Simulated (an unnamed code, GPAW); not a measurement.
# Cutoff, mesh and smearing for a 6-layer slab of K(110)

Aim: the settings at which the work function of a 6-layer slab of K(110) stops moving.

Program: GPAW 26.7.0 and the unnamed code. Level of theory: unnamed-code plane waves; slab in vacuum with a dipole correction, relaxation, in the first sound run; inputs show where later runs differ. Results are calculated unless marked as measured.

## (1) The starting structure

The cell holds 6 atoms: 6 K. Cell: a = 4.529 Å, b = 4.529 Å, c = 36.491 Å, α = 90.0°, β = 90.0°, γ = 70.5°. Vacuum lies along c.

## (2) Relaxing the atoms

The atoms are relaxed first, since the surface dipole, and with it the work function, follows the positions of the outer layers. The lowest 3 atoms are held at bulk positions and keep their forces.

input.yaml

```yaml
crystal:
  lattice:
    - [3.6981684656, -2.615, 0.0]
    - [3.6981684656, 2.615, 0.0]
    - [0.0, 0.0, 36.490842328]
  atoms:
    - { symbol: K, position: [0.0, 0.0, 0.2466372225] }
    - { symbol: K, position: [0.5, 0.5, 0.3479823335] }
    - { symbol: K, position: [0.0, 0.0, 0.4493274445] }
    - { symbol: K, position: [0.5, 0.5, 0.5506725555] }
    - { symbol: K, position: [0.0, 0.0, 0.6520176665] }
    - { symbol: K, position: [0.5, 0.5, 0.7533627775] }
kpoints:
  mp_grid: { grid: [8, 8, 1] }
hamiltonian:
  xc: pbe
scf:
  occupations: { method: fermi_dirac, width: 0.1 }
efield:
  axis: 3
  dipole_correction: true
  ramp_width: 0.05
relax:
  f_tol: 0.02
  max_steps: 60
  constraints: [{ sites: [0, 1, 2] }]
output:
  write_potential: true
  write_density: true
  volumetric_format: npy
```

Command:

```
> dft run input.yaml --threads 4 --pin off --max-ram 8192MiB --backend cpu --events-out ev --progress --plain --runs-dir out
```

Numbers of over 12 decimals in the logs are rounded to 6 here.

The program printed:

```text
Engine: dft, aarch64-unknown-linux-gnu
Pseudopotentials: kind: paw
Pseudopotential: K, paw, valence charge 9, recommended cutoff 420 eV (normal), K.paw
Functional definition: PBE
  parameter kappa = 0.804
  parameter beta = 0.066725
  exchange = pbe_x(kappa = kappa, mu = beta*pi^2/3)
  correlation = pbe_c(beta = beta)
Crystal: 6 atoms, lattice volume = 705.785 Å³
Basis set: ecut = 420 eV, 13901 PW (Γ), exchange–correlation on 64×64×500 points (8 copies of the dense FFT grid, shifted against one another)
Bands: 33, of which v1, the nominal top of the filled ones, is band 27 counted from 1 (26 counted from 0)
Symmetry: 4 space group operations
k-points: 21 of 64
Non-local potential: K, projectors of the file, l = 0: 3, l = 1: 2, l = 2: 2
PAW form: soft (Blöchl's): semilocal exchange-correlation on the pseudo side does not see the compensation charge
PAW one-centre angular grid: K, 110 points (default); XC on 64 Gauss nodes
Initial density: superposition of atomic densities (neutral atoms: chi_scale 0, normalization atom), corrected by the library's trained network
Initial wavefunctions: pseudopotential atomic-orbital guess
Functional: x = pbe(κ = 0.804, μ = 0.219515), c = pbe(β = 0.066725)
SCF iter   1: F=—  HF=-9226.519519 eV  |F-HF|=—  |Δ(HF+E_count)|=         —  Δρ=6.14e-4  dr2=2.51e-1  ethr=1.77e-3  p=0.000 e·Å  D=3.83e-15 V/Å  ΔV_dip=-0.00 eV  dr2_dipole=7.25e-8  V_vac-E_F(+/−)=2.60/2.60 eV  ⟨swp⟩=10.8  Hψ=3443  notcnv=0
efield: sawtooth ramp at fractional position 0.9750 (placed from the atoms, in the widest stretch of the axis that holds none; the zero of the levels goes with the place), width 0.0500; the density the first Hamiltonian is built on has a dipole p = 0.000 e·Å; the dipole correction subtracts the counter field D = 3.83e-15 V/Å, which shifts the + side's vacuum level by -0.00 eV against the − side's; the planar-averaged density in the ramp window peaks in size at 1.2e-5 e/Å³
preconditioner: auto → LDOS  [metal: Δε(μ)=0.023 eV  Ē_g=1.790 eV  σ=0.100 eV  W_gap=0.06  n_scr=78 (ndim 8)  ℏωp=3.4 eV  f_vac=0.363  D(μ)=5.23/eV (n_scr^D=12)  β→1.0]
SCF iter   2: F=—  HF=-9226.512069 eV  |F-HF|=—  |Δ(HF+E_count)|=   7.45e-3  Δρ=2.16e-4  dr2=1.45e-3  ethr=4.65e-4  p=-0.000 e·Å  D=-3.29e-6 V/Å  ΔV_dip=0.00 eV  dr2_dipole=9.70e-8  V_vac-E_F(+/−)=2.42/2.42 eV  ⟨swp⟩=1.3  Hψ=868  notcnv=0
SCF iter   3: F=—  HF=-9226.512527 eV  |F-HF|=—  |Δ(HF+E_count)|=   4.57e-4  Δρ=1.95e-4  dr2=3.19e-4  ethr=2.69e-6  p=-0.000 e·Å  D=-2.87e-7 V/Å  ΔV_dip=0.00 eV  dr2_dipole=2.33e-12  V_vac-E_F(+/−)=2.41/2.41 eV  ⟨swp⟩=2.3  Hψ=1190  notcnv=0
SCF iter   4: F=—  HF=-9226.512470 eV  |F-HF|=—  |Δ(HF+E_count)|=   5.70e-5  Δρ=6.27e-5  dr2=6.92e-5  ethr=5.91e-7  p=-0.000 e·Å  D=-2.90e-7 V/Å  ΔV_dip=0.00 eV  dr2_dipole=1.25e-10  V_vac-E_F(+/−)=2.40/2.40 eV  ⟨swp⟩=2.0  Hψ=1135  notcnv=0
iter 5 did not close the SCF: its close was put off for the readings that it lacked (scf_convergence_deferred on its scf_iter line)
SCF iter   5: F=-9226.512467 eV  HF=-9226.512468 eV  |F-HF|=1.20e-6  |Δ(HF+E_count)|=   1.42e-6  Δρ=1.97e-5  dr2=5.54e-6  ethr=1.28e-7  p=-0.000 e·Å  D=-1.67e-7 V/Å  ΔV_dip=0.00 eV  dr2_dipole=3.19e-10  V_vac-E_F(+/−)=2.40/2.40 eV  ⟨swp⟩=2.1  Hψ=1128  notcnv=0
SCF iter   6: F=-9226.512469 eV  HF=-9226.512469 eV  |F-HF|=2.30e-8  |Δ(HF+E_count)|=   1.67e-7  Δρ=3.27e-6  dr2=3.16e-7  ethr=1.03e-8  p=-0.000 e·Å  D=-1.53e-8 V/Å  ΔV_dip=0.00 eV  dr2_dipole=1.45e-11  V_vac-E_F(+/−)=2.40/2.40 eV  ⟨swp⟩=10.0  Hψ=5926  notcnv=0
SCF 1 converged in 6 iterations: F = -9226.512469 eV  dr2 = 3.16e-7
  greatest PAW one-centre occupation: 0.988 electrons in one spin orbital (limit 2), on the K atom at site 0 (counted from 0), in its partial waves of l = 0
relax step   1: F+E_penalty+E_count = -9226.51246859 eV  Δ(F+E_penalty+E_count) = +0.000e0 eV  max|allowed force component| = 8.421e-3 eV/Å  Δτ_max = 0.0000 Å  (6 SCF iters, dr2 threshold 1.00e-5 eV, accepted)
Initial density: handed on by an earlier stage of this run
Initial wavefunctions: those handed on with the density
iter 1 solved again at ethr=5.83e-10 eV; its pass at ethr=3.10e-3 eV (dr2=3.15e-7 eV) is discarded
SCF iter   1: F=—  HF=-9226.512452 eV  |F-HF|=—  |Δ(HF+E_count)|=         —  Δρ=3.27e-6  dr2=3.15e-7  ethr=5.83e-10  p=-0.000 e·Å  D=-1.53e-8 V/Å  ΔV_dip=0.00 eV  dr2_dipole=1.71e-11  V_vac-E_F(+/−)=2.40/2.40 eV  ⟨swp⟩=1.0  Hψ=1899  notcnv=0
efield: sawtooth ramp at fractional position 0.9750 (handed on by an earlier solve), width 0.0500; the density the first Hamiltonian is built on has a dipole p = -0.000 e·Å; the dipole correction subtracts the counter field D = -1.53e-8 V/Å, which shifts the + side's vacuum level by +0.00 eV against the − side's; the planar-averaged density in the ramp window peaks in size at 1.9e-6 e/Å³
preconditioner: auto → LDOS  [metal: Δε(μ)=0.017 eV  Ē_g=1.774 eV  σ=0.100 eV  W_gap=0.04  n_scr=78 (ndim 8)  ℏωp=3.4 eV  f_vac=0.365  D(μ)=5.23/eV (n_scr^D=12)  β→1.0]
SCF iter   2: F=-9226.512469 eV  HF=-9226.512469 eV  |F-HF|=2.03e-9  |Δ(HF+E_count)|=   1.64e-5  Δρ=1.86e-6  dr2=8.54e-8  ethr=1.85e-10  p=0.000 e·Å  D=5.63e-9 V/Å  ΔV_dip=-0.00 eV  dr2_dipole=3.69e-13  V_vac-E_F(+/−)=2.40/2.40 eV  ⟨swp⟩=7.3  Hψ=4535  notcnv=0
SCF 2 converged in 2 iterations: F = -9226.512469 eV  dr2 = 8.54e-8
relax step   2: F+E_penalty+E_count = -9226.51246861 eV  Δ(F+E_penalty+E_count) = -2.098e-8 eV  max|allowed force component| = 8.419e-3 eV/Å  Δτ_max = 0.0000 Å  (2 SCF iters, accepted)
NSCF: frozen V_eff on 21 k-points
the band table was solved once a step of the walk had ended and its energy, with any forces and stress, was formed, with the checks that follow a solve (3566 applications of the Hamiltonian). They found nothing against the state; the energy, forces and stress were not computed again (output.eigenvalues in the input reference)
WARN: The output density's exchange-correlation potential varies sharply where the density is thin. Do not read a vacuum level from v_tot or v_xc, or from such a field of the output density. On a cell that repeats whose density bears no net charge and no dipole along the vacuum's axis use v_es (v_loc + v_h of the components); under efield.dipole_correction with no amplitude use v_es + v_field, which holds any externa [...]
SCF converged after 2 iterations
Free energy (F): -9226.512469 eV
Harris-Foulkes:  -9226.512469 eV  (|F-HF|=2.03e-9)
Internal energy: -9226.344655 eV  (E = F + TS)
E sigma→0 (E₀):  -9226.428562 eV
Entropy (-TS):   -0.167813 eV (-27.969 meV/atom)
Fermi energy:    0.251437 eV
Dipole field:    D = -0.000000 V/Å  (p = -0.000002 e·Å, saw-weighted, corrected)
Work function:   Φ+ = 2.3959 eV   Φ− = 2.3959 eV
Levels:          The Fermi level and band energies are counted from a zero that moves with the ramp; work functions are not
--- Per-component energies (eV) ---
  E_band       = -941.043000
  E_kinetic    = 1513.320180
  E_local      = -17696.981121  (includes V_loc(G=0)·N_el)
  E_nonlocal   = 77.733039
  E_hartree    = 8158.206383
  E_xc         = -802.444723
  E_vxc        = -978.100185  (∫ρ·V_xc dr)
  E_paw        = -4691.115360  (= ΣΔE_a)
  E_vpaw       = -173.418616  (= ΣTr[D̂ρ^β])
  E_aug_tail   = -0.000020  (compensation charges beyond the density's cutoff)
  E_efield     = 0.000000  (sawtooth field / dipole correction)
  E_vefield    = 0.000000  (∫n·V_field dr)
  E_ewald      = 4214.936967
  E_smearing   = -0.167813  (= −TS)
  E_closure    = 0.000000  (closes the sum)
  Σ components = -9226.512469   (vs F -9226.512469, Δ=0.00e0)
--- Forces (eV/Å), atoms counted from 1 ---
  atom   1  K      0.00000000     0.00000000    -0.00598013
  atom   2  K      0.00000000     0.00000000    -0.00841920
  atom   3  K      0.00000000     0.00000000     0.00018383
  atom   4  K      0.00000000     0.00000000    -0.00018375
  atom   5  K      0.00000000     0.00000000     0.00841916
  atom   6  K      0.00000000     0.00000000     0.00598011
  max |Σ_I F_I| component: 3.39e-8 eV/Å
--- Band table (eV; the first three rows and the last of 21) ---
  k-point 0: bands = [... 23 lower, -15.3110, -1.8826, -1.6929, -1.3738, -0.9340, -0.3999, 0.1865, 0.9053, ... 2 higher]
  k-point 1: bands = [... 23 lower, -15.3129, -1.7346, -1.5467, -1.2305, -0.7938, -0.2630, 0.3205, 0.9904, ... 2 higher]
  k-point 2: bands = [... 23 lower, -15.3133, -1.3019, -1.1202, -0.8131, -0.3873, 0.1321, 0.7026, 1.2432, ... 2 higher]
  k-point 20: bands = [... 23 lower, -15.3140, 0.7605, 0.9526, 0.9793, 1.0695, 1.2314, 1.2538, 1.4637, ... 2 higher]
--- Relaxed structure (2 steps of the walk, 2 accepted, 0 SCFs on fresh bases) ---
  F+E_penalty+E_count = -9226.51246861 eV   max|allowed force component| = 8.419e-3 eV/Å
  atoms:
    - { symbol: K, position: [0.0, 0.0, 0.2466372225] }
    - { symbol: K, position: [0.5, 0.5, 0.3479823335] }
    - { symbol: K, position: [0.0, 0.0, 0.449327] }
    - { symbol: K, position: [0.5, 0.5, 0.5506725555] }
    - { symbol: K, position: [0.0, 0.0, 0.6520176665] }
    - { symbol: K, position: [0.5, 0.5, 0.7533627775] }
```

Elapsed: 32 s, on 4 threads of Arm Neoverse N1, shared host; peak memory 1.1 GiB.

Hardly anything moved in the relaxation; the energy changed by under 0.2 meV an atom.

Numbers from this step:

* free energy: -9226.5125 eV
* smearing term TS: 0.1678 eV
* symmetry operations: 4
* upper work function: 2.396 eV
* lower work function: 2.396 eV
* dipole along the normal: -1.67e-6 e·Å
* dipole field: -4.29e-7 V/Å
* vacuum level above: 2.647 eV
* vacuum level below: 2.647 eV

Electrostatic potential energy of an electron (with the applied field's), less the Fermi level, planar mean against z:

z (Å), electrostatic potential energy of an electron (with the applied field's), less the Fermi level, planar mean (eV) and a bar from the least value:
```
        0       2.40 ##############################
        1       2.40 ##############################
        2       2.40 ##############################
        3       2.40 ##############################
        4       2.39 ##############################
        5       2.37 ##############################
        6       2.28 ##############################
        7       1.86 ############################
        8       0.20 #####################
        9      -4.85 
       10       0.55 ######################
       11       1.77 ###########################
       12      -1.17 ###############
       13      -3.97 ####
       14       1.34 ##########################
       15       1.48 ##########################
       16      -3.39 ######
       17      -1.87 ############
       18       1.71 ###########################
       19       0.84 ########################
       20      -4.71 #
       21       0.13 #####################
       22       1.80 ############################
       23      -0.50 ##################
       24      -4.38 ##
       25       1.11 #########################
       26       1.63 ###########################
       27      -2.76 #########
       28      -2.82 ########
       29       1.33 ##########################
       30       2.14 #############################
       31       2.34 ##############################
       32       2.39 ##############################
       33       2.39 ##############################
       34       2.40 ##############################
       35       2.40 ##############################
       36       2.40 ##############################
```

The valence density, planar mean by z:

```
z (Å)  valence density, planar mean (e/Å³)
    3                               1.3e-5
    4                               7.0e-5
    5                               3.5e-4
    6                              0.00155
    7                              0.00553
    8                               0.0413
    9                                0.369
   10                               0.0463
   11                               0.0173
   12                                0.122
   13                                0.309
   14                               0.0227
   15                               0.0202
   16                                0.265
   17                                0.164
   18                               0.0178
   19                               0.0344
   20                                0.364
   21                               0.0602
   22                               0.0171
   23                               0.0901
   24                                0.338
   25                               0.0263
   26                               0.0193
   27                                0.220
   28                                0.209
   29                               0.0109
   30                              0.00300
   31                               7.4e-4
   32                               1.6e-4
   33                               3.0e-5
```

The atoms hardly moved: the energy changed by under 0.1 meV.

## (3) Plane waves, PBE

With the geometry fixed, the planar mean of the potential gives the vacuum level on each side.

This step: GPAW, PAW setups; slab in vacuum (GPAW 26.7.0).

run.py

```python
import json
import numpy as np
from ase import Atoms
from gpaw import GPAW, PW

slab = Atoms(
    ['K', 'K', 'K', 'K', 'K', 'K'],
    positions=[
        [0.00000, 0.00000, 9.00000],
        [3.69817, 0.00000, 12.69817],
        [0.00000, 0.00000, 16.39634],
        [3.69817, 0.00000, 20.09451],
        [0.00000, 0.00000, 23.79267],
        [3.69817, 0.00000, 27.49084]],
    cell=[[3.69817, -2.615, 0.0], [3.69817, 2.615, 0.0], [0.0, 0.0, 36.49084]],
    pbc=[True, True, False])

slab.calc = GPAW(mode=PW(400), xc='PBE', kpts={'size': (8, 8, 1), 'gamma': True},
                 occupations={'name': 'fermi-dirac', 'width': 0.1}, nbands='160%',
                 convergence={'density': 1e-05}, maxiter=200,
                 poissonsolver={'dipolelayer': 'xy'},
                 symmetry={'tolerance': 1e-3}, txt='slab.txt')
result = {}
energy = slab.get_potential_energy()
fermi = slab.calc.get_fermi_level()
v = slab.calc.get_electrostatic_potential().mean((0, 1)) - fermi
n = slab.calc.get_pseudo_density().mean((0, 1))
L = slab.cell[2, 2]
z = np.arange(len(v)) * L / len(v)
low, high = slab.positions[:, 2].min(), slab.positions[:, 2].max()
below, above = np.interp([low - 6.8, high + 6.8], z, v)
slopes = [np.interp(x, z, np.gradient(v, z)) for x in (low - 6.8, high + 6.8)]
eps = np.array([[slab.calc.get_eigenvalues(k, s) for k in range(len(slab.calc.get_ibz_k_points()))]
                for s in range(slab.calc.get_number_of_spins())]) - fermi
top, bottom = eps[eps < 0].max(), eps[eps > 0].min()
dipole = slab.get_dipole_moment()[2]
print(f'energy {energy:.4f} eV, Fermi level {fermi:.4f} eV, dipole {dipole:.5f} e A')
print(f'potential 6.8 A off the faces, from the Fermi level: lower {below:.4f} eV, upper {above:.4f} eV')
print(f'slope of the potential there: lower {slopes[0]:.5f}, upper {slopes[1]:.5f} eV/A')
print(f'nearest levels on the mesh: {top:.4f} and {bottom:.4f} eV')
print('magnetic moment', round(slab.get_magnetic_moment(), 3))
result.update(energy=energy, fermi=fermi, dipole=dipole, below=below, above=above, slopes=slopes, edges=[top, bottom],
              z=z.tolist(), v=v.tolist(), n=n.tolist(), positions=slab.positions.tolist(),
              forces=slab.get_forces(apply_constraint=False).tolist(), moments=slab.get_magnetic_moments().tolist())
json.dump(result, open('result.json', 'w'))
```

Command:

```
> OMP_NUM_THREADS=1 OPENBLAS_NUM_THREADS=1 python run.py
```

The program printed:

```text
energy -6.7660 eV, Fermi level -0.2176 eV, dipole -0.00002 e A
potential 6.8 A off the faces, from the Fermi level: lower 2.3975 eV, upper 2.3978 eV
slope of the potential there: lower -0.00035, upper 0.00034 eV/A
nearest levels on the mesh: -0.0031 and 0.0143 eV
magnetic moment 0.0
```

This step gave:

* dipole along the normal: -1.53e-5 e·Å
* levels nearest the Fermi level on the mesh: -0.003138, 0.01426 eV from the Fermi level
* upper work function: 2.398 eV
* lower work function: 2.398 eV

Table of electrostatic potential energy of an electron (without an applied field's), less the Fermi level, planar mean by z:

z (Å), electrostatic potential energy of an electron (without an applied field's), less the Fermi level, planar mean (eV) and a bar from the least value:
```
        0       2.40 ##############################
        1       2.40 ##############################
        2       2.40 ##############################
        3       2.40 ##############################
        4       2.39 ##############################
        5       2.37 ##############################
        6       2.28 ##############################
        7       1.86 ############################
        8       0.22 #######################
        9      -7.55 
       10       0.58 #########################
       11       1.78 ############################
       12      -1.11 ###################
       13      -5.27 #######
       14       1.34 ###########################
       15       1.48 ###########################
       16      -4.09 ##########
       17      -1.78 #################
       18       1.72 ############################
       19       0.85 #########################
       20      -7.07 #
       21       0.17 #######################
       22       1.81 ############################
       23      -0.41 ######################
       24      -6.40 ###
       25       1.12 ##########################
       26       1.63 ############################
       27      -2.94 ##############
       28      -3.03 ##############
       29       1.34 ###########################
       30       2.15 #############################
       31       2.34 ##############################
       32       2.39 ##############################
       33       2.40 ##############################
       34       2.40 ##############################
       35       2.40 ##############################
       36       2.40 ##############################
```

The pseudo valence density, planar mean by z:

```
z (Å)  pseudo valence density, planar mean (e/Å³)
    3                                      1.3e-5
    4                                      7.0e-5
    5                                      3.5e-4
    6                                     0.00156
    7                                     0.00557
    8                                      0.0431
    9                                       0.398
   10                                      0.0449
   11                                      0.0173
   12                                       0.119
   13                                       0.302
   14                                      0.0229
   15                                      0.0201
   16                                       0.253
   17                                       0.156
   18                                      0.0179
   19                                      0.0346
   20                                       0.389
   21                                      0.0618
   22                                      0.0172
   23                                      0.0889
   24                                       0.349
   25                                      0.0264
   26                                      0.0194
   27                                       0.207
   28                                       0.197
   29                                      0.0108
   30                                     0.00300
   31                                      7.4e-4
   32                                      1.6e-4
   33                                      3.0e-5
```

The potential is flat to 3.5e-4 eV/Å where it is read, so the vacuum is wide enough. The geometry is the other program's minimum; here the largest force on a free atom is 0.0087 eV/Å.

(Continued in part 2 of 3.)

[Logs are printed without paths, hosts, clocks, repeated set-up lines and the standing remarks that a program may print on its own settings, such as how far it seeks lower states.]

[Hosts, paths, dates, database ids (printed as entryN), source tags and the programs' standing remarks are cut or masked in the printed files.]
